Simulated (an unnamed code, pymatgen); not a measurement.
# Indexing a powder pattern

Radiation: neutrons of λ = 2.52 Å. One phase. It contains Bi, Nb and Mg. Its calculated density is 5.20 g/cm³.

Simulated with pymatgen: kinematic powder neutron diffraction, constant wavelength, bound coherent scattering lengths of natural elements, Lorentz factor 1/(sin² θ cos θ), nuclear scattering alone; isotropic B of 0.83 Å² (Bi), 1.09 Å² (Nb) and 1.09 Å² (Mg). In this Laue class inequivalent planes fall at the same angle; a line is named by one strong member, which may differ between radiations. Listed are lines of intensity 1 or more between 5° and 120°.

```csv
2θ (°),I
23.733,4.8
35.696,15.2
43.318,17.0
48.569,1.1
61.716,100.0
64.126,85.9
69.402,4.0
75.610,4.2
80.564,6.2
84.370,3.0
87.077,5.6
95.150,56.1
108.367,6.0
108.951,3.7
110.680,9.2
113.558,9.7
```

**Task.** Index the lines, give the cell and say what the absences tell of the space group.

A cell with hexagonal axes accounts for every line: 1/d² = 4(h² + hk + k²)/(3a²) + l²/c². Least squares over the listed lines gives 4/(3a²) = 0.059168 and 1/c² = 0.026635 Å⁻².

```
 2θ (°)  1/d² obs  hkl  1/d² calc
 23.733   0.02663  001    0.02663
 35.696   0.05917  100    0.05917
 43.318   0.08580  101    0.08580
 48.569   0.10654  002    0.10654
 61.716   0.16571  012    0.16571
 64.126   0.17750  110    0.17751
 69.402   0.20414  111    0.20414
 75.610   0.23667  200    0.23667
 80.564   0.26331  201    0.26331
 84.370   0.28404  112    0.28405
 87.077   0.29888  103    0.29888
 95.150   0.34321  202    0.34321
108.367   0.41418  210    0.41418
108.951   0.41722  113    0.41722
110.680   0.42616  004    0.42616
113.558   0.44082  211    0.44081
```

Cell: a = 4.7471 Å, c = 6.1274 Å; volume 119.6 Å³.

In the true structure no condition holds for general hkl: the lattice is primitive. The space group sets no further condition on zones or rows. Absences alone leave P3, P-3, P312, P321, P3m1, P31m, P-31m, P-3m1, P6, P-6, P6/m, P622, P6mm, P-6m2, P-62m and P6/mmm; intensities must choose among them.

The cell's mass is ρV/1.6605 = 375 u, which 1 × Mg3NbBi (374.80 u each) matches.

Structure used (Mg3NbBi, P3m1 (no. 156)):

```
site  atom    x    y       z
  1a    Bi    0    0  0.8285
  1b    Nb  1/3  2/3  0.0648
  1b    Mg  1/3  2/3  0.5512
  1a    Mg    0    0  0.3180
  1c    Mg  2/3  1/3  0.2416
```

The structure is made up (other elements in a known structure type) and was relaxed with DFT (PBE) in that symmetry; it need not be stable.

Wall times of the underlying runs (Mg3NbBi), all on 4 threads of Arm Neoverse V1, shared host:

| program | run | level | atoms | k-mesh | cutoff | wall time |
| --- | --- | --- | --- | --- | --- | --- |
| pymatgen | neutron powder pattern | – | – | – | – | 1.6 s |
| unnamed code | cell relaxation | PBE | 5 | 7×7×4 | 420 eV | 49 s |

[Logs are printed without paths, hosts, clocks, repeated set-up lines and the standing remarks that a program may print on its own settings, such as how far it seeks lower states.]

[A formula made up here can match a known compound.]
